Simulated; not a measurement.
## Convergence of a linear-scaling basis for Sn(100)/C(100) interface (94 atoms)

The cell holds 94 atoms: 16 Sn and 78 C. Its edges and angles: a = 9.094 Å, b = 9.094 Å, c = 23.441 Å, α = 90.0°, β = 90.0°, γ = 90.0°. It derives from Sn and C. diamond-structure Sn(100), 2 repeat layers, 4 surface cells, strained -0.90 and -0.90 %; diamond-structure C(100), 3 layers, 13 cells, -0.00 and -0.00 %; outer planes 2.08 A apart, 12 A of vacuum above; not relaxed, displaced by a Gaussian of 0.02 A. Regions: Sn, 16 atoms (16 Sn); C, 78 atoms (78 C). Vacuum lies along c.

| Item | Value |
| --- | --- |
| method | Kohn-Sham DFT, PBE, PAW (set soft_2), plane waves (and 2 further levels or steps) |
| program | unnamed code |
| settings of one run | cutoff 420 eV, 2×2×1 k-mesh, Fermi-Dirac occupations, smearing width 0.05 eV, threads 4, repeats 1×1×1, PAW set soft 2 |
| cost | 9 runs, 21 min in all on 4 threads of Intel Xeon Platinum 8488C (Sapphire Rapids), shared host (the runs of this entry) |
| notes | The program’s warnings: slots ram shed and xc potential rough in thin density. 20 levels are partly filled, by over 2 % (on the run’s k-points): no clear gap opens at this level. Levels of broken or missing bonds inside a gap of the host would look the same. The geometry was built by rule, was displaced at random and isn’t relaxed at this level: its force components are 1.2 eV/Å r.m.s. The host structure and its lattice constant were typed by rule, without a check against the phase diagram. Beside vacuum, support functions can miss their usual error bounds without a warning. |
| free energy per atom | -1232.5915 eV/atom |
| r.m.s. force component | 1.164 eV/Å |
| wall time of the 9 DFT runs | 21 min |

Against plane waves at 420 eV, the forces differ by 0.67 meV/Å (0.057 %) with support functions medium. Differences between support functions and plane waves include what basis error the plane-wave run still has.

[Hosts, paths, dates, database ids (printed as entryN), source tags and the programs' standing remarks are cut or masked in the printed files.]
